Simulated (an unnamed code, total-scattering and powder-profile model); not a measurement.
**One structure, several PDFs: CsZn4As2P**

Space group P4/mmm (no. 123), a = 4.1922 Å, c = 10.6019 Å.

```
site  atom    x    y       z
  1b    Cs    0    0     1/2
  2h    As  1/2  1/2  0.7235
  4i    Zn  1/2    0  0.8541
  1a     P    0    0       0
```

A made-up structure: cell and coordinates come from a PBE relaxation of a made-up starting structure.

Simulated PDF in the usual small-box form: Gaussian pair peaks weighted by bi bj/⟨b⟩² (atomic numbers for X-rays), the baseline −4πρ₀r, resolution damping and a Fourier cut at Qmax. Base settings: neutron weights, Uiso Cs 0.0051, As 0.0069, Zn 0.007, P 0.0077 Å², Qmax 40 Å⁻¹, Qdamp 0.006 Å⁻¹, Qbroad 0.02 Å⁻¹, δ₂ 2 Å², r up to 12.0 Å.

Maxima of clear prominence from the shortest distance on (24 at most), r in Å (G in Å⁻²): 2.55 (4.2), 2.98 (1.2), 3.79 (0.1), 4.22 (5.2), 4.92 (4.4), 5.96 (1.3), 6.50 (3.5), 7.24 (1.8), 7.70 (2.7), 8.36 (0.8), 8.78 (2.6), 9.38 (2.7), 10.18 (-0.3), 10.59 (3.4), 11.08 (2.7).

Change: Qmax removed.

Maxima: 2.55 (4.2), 2.98 (1.2), 3.79 (0.1), 4.22 (5.2), 4.92 (4.4), 5.96 (1.3), 6.50 (3.5), 7.24 (1.8), 7.70 (2.7), 8.36 (0.8), 8.78 (2.6), 9.38 (2.7), 10.18 (-0.3), 10.59 (3.4), 11.08 (2.7). Against the base, the maximum nearest 2.55 Å goes from 4.2 to 4.2 Å⁻² (shells may merge or split there), the r.m.s. of G beyond 8.4 Å goes from 1.71 to 1.71 and the largest change of G is -0.0 Å⁻², at 4.6 Å. Qmax sets the resolution: a lower cut widens all peaks alike and adds ripples of period 2π/Qmax.

Change: Qmax to 16.

Maxima: 2.54 (3.9), 2.99 (1.0), 3.78 (-0.1), 4.23 (4.8), 4.92 (3.7), 5.95 (1.0), 6.52 (3.5), 7.22 (1.8), 7.71 (2.4), 8.32 (0.3), 8.80 (2.1), 9.36 (2.7), 10.14 (-0.2), 10.58 (3.2), 11.09 (2.4). Against the base, the maximum nearest 2.55 Å goes from 4.2 to 3.9 Å⁻² (shells may merge or split there), the r.m.s. of G beyond 8.4 Å goes from 1.71 to 1.69, the largest change of G is -0.7 Å⁻², at 4.9 Å and the ripple well below the shortest distance goes from 0.00 to 0.12. Qmax sets the resolution: a lower cut widens all peaks alike and adds ripples of period 2π/Qmax.

Change: Qdamp to 0.005.

Maxima: 2.55 (4.2), 2.98 (1.2), 3.79 (0.1), 4.22 (5.2), 4.92 (4.4), 5.96 (1.3), 6.50 (3.5), 7.24 (1.8), 7.70 (2.7), 8.36 (0.8), 8.78 (2.6), 9.38 (2.7), 10.18 (-0.3), 10.59 (3.4), 11.08 (2.7). Against the base, the maximum nearest 2.55 Å goes from 4.2 to 4.2 Å⁻² (shells may merge or split there), the r.m.s. of G beyond 8.4 Å goes from 1.71 to 1.71 and the largest change of G is -0.0 Å⁻², at 11.7 Å. Qdamp scales G by exp(−(Qdamp r)²/2), so it lowers the near peaks least.

Change: δ₂ to 0.

Maxima: 2.55 (3.4), 2.97 (0.9), 3.80 (0.0), 4.22 (4.8), 4.92 (4.2), 5.96 (1.2), 6.50 (3.4), 7.24 (1.7), 7.70 (2.6), 8.36 (0.7), 8.77 (2.6), 9.38 (2.6), 10.18 (-0.3), 10.59 (3.3), 11.08 (2.7). Against the base, the maximum nearest 2.55 Å goes from 4.2 to 3.4 Å⁻² (shells may merge or split there), the r.m.s. of G beyond 8.4 Å goes from 1.71 to 1.69 and the largest change of G is -0.8 Å⁻², at 2.5 Å. δ₂ narrows mostly the nearest peaks, as correlated motion does.

**Question.** One more setting was changed from the base, and the maxima became 2.53 (2.7), 2.98 (0.9), 3.79 (1.6), 4.24 (5.7), 4.91 (2.7), 5.97 (3.2), 6.51 (2.3), 7.16 (2.1), 7.70 (1.3), 8.37 (2.7), 8.77 (2.0), 9.38 (3.9), 10.20 (-0.7), 10.59 (3.0), 11.07 (4.0). Which, and how?

Against the base, the maximum nearest 2.55 Å goes from 4.2 to 2.7 Å⁻² (shells may merge or split there), the r.m.s. of G beyond 8.4 Å goes from 1.71 to 1.98 and the largest change of G is +1.9 Å⁻², at 6.0 Å. The change: the radiation to x-rays. Distances stay, weights change with bi bj.

Measured cost of a run of the study that this comes from (unnamed code, cell relaxation, PBE, CsZn4As2P, 8 atoms, k-mesh 6×6×3, cutoff 420 eV): 19 s on 4 threads of AMD EPYC 7R32 (Zen 2), shared host.

[Logs are printed without paths, hosts, clocks, repeated set-up lines and the standing remarks that a program may print on its own settings, such as how far it seeks lower states.]

[A formula made up here can match a known compound.]
